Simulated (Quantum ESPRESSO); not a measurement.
# HfS2 (001), 1T: a film clamped to its substrate

A thin film takes the in-plane lattice of its substrate and is free along the normal. How do the free axis and the stress follow the misfit? The strained cell has c along the film normal; unstrained it is a = 3.6051 Å, b = 3.6051 Å, c = 5.7583 Å, α = 90.00°, β = 90.00°, γ = 120.00°, with 3 atoms.

Calculated with Quantum ESPRESSO 7.5, PBE-D3(BJ), GBRV 1.5 ultrasoft potentials, cutoff 680 eV, Fermi–Dirac smearing 0.02 eV, k-mesh 9×9×5, no spin polarisation, no spin-orbit coupling.

Relaxed positions at 0 %:

```
atom       x       y       z
  Hf  0.0000  0.0000  0.0000
   S  0.6667  0.3333  0.7474
   S  0.3333  0.6667  0.2526
```

| ε∥ (%) | a (Å) | c (Å) | ε⊥ (%) | σ (GPa, tension positive) |
| --- | --- | --- | --- | --- |
| −3 | 3.4970 | 5.8161 | 1.003 | −5.72 |
| −2 | 3.5330 | 5.7980 | 0.688 | −3.67 |
| −1 | 3.5691 | 5.7778 | 0.339 | −1.76 |
| 0 | 3.6051 | 5.7583 | 0.000 | 0.01 |
| 1 | 3.6412 | 5.7316 | −0.465 | 1.63 |
| 3 | 3.7133 | 5.6828 | −1.311 | 4.55 |

**Question.** Fit both responses and give the free strain and the stress at +2 %, a row left out above.

Least squares with y = y0 + y1 ε + y2 ε² (ε in %) gives ε⊥ = −0.031 + (−0.3873) ε + (−0.0138) ε² and σ = 0.01 + (1.709) ε + (−0.065) ε² GPa. The linear terms put the ratio of free to applied strain at −0.387 and the biaxial modulus at 171 GPa.

At +2 % the free strain comes out as −0.861 %. The run itself gives −0.868 %, so the estimate misses by 0.007 %; the fitted rows themselves lie up to 0.032 % off the law.

The stress comes out as 3.16 GPa. The run itself gives 3.15 GPa, so the estimate misses by 0.01 GPa, a rounding's worth.

With c as the unique axis, zero normal stress gives ε⊥/ε∥ = −2C13/C33 for relaxed atoms, so 2C13/C33 is about 0.39.

The negative ε² term means that the crystal stiffens in compression and softens in tension.

Wall times in the study that this comes from, which may hold more runs than are used here (Quantum ESPRESSO's pw.x, PBE-D3(BJ), HfS2, 3 atoms, k-mesh 9×9×5, cutoff 680.3 eV), all on 4 MPI ranks of Arm Neoverse N1, shared host:

| run | runs | wall time |
| --- | --- | --- |
| cell relaxation | 1 | 67 s |
| cell relaxation, bands at fixed density and linear response | 7 | 6 to 11 min each |

[Logs are printed without paths, hosts, clocks, repeated set-up lines and the standing remarks that a program may print on its own settings, such as how far it seeks lower states.]
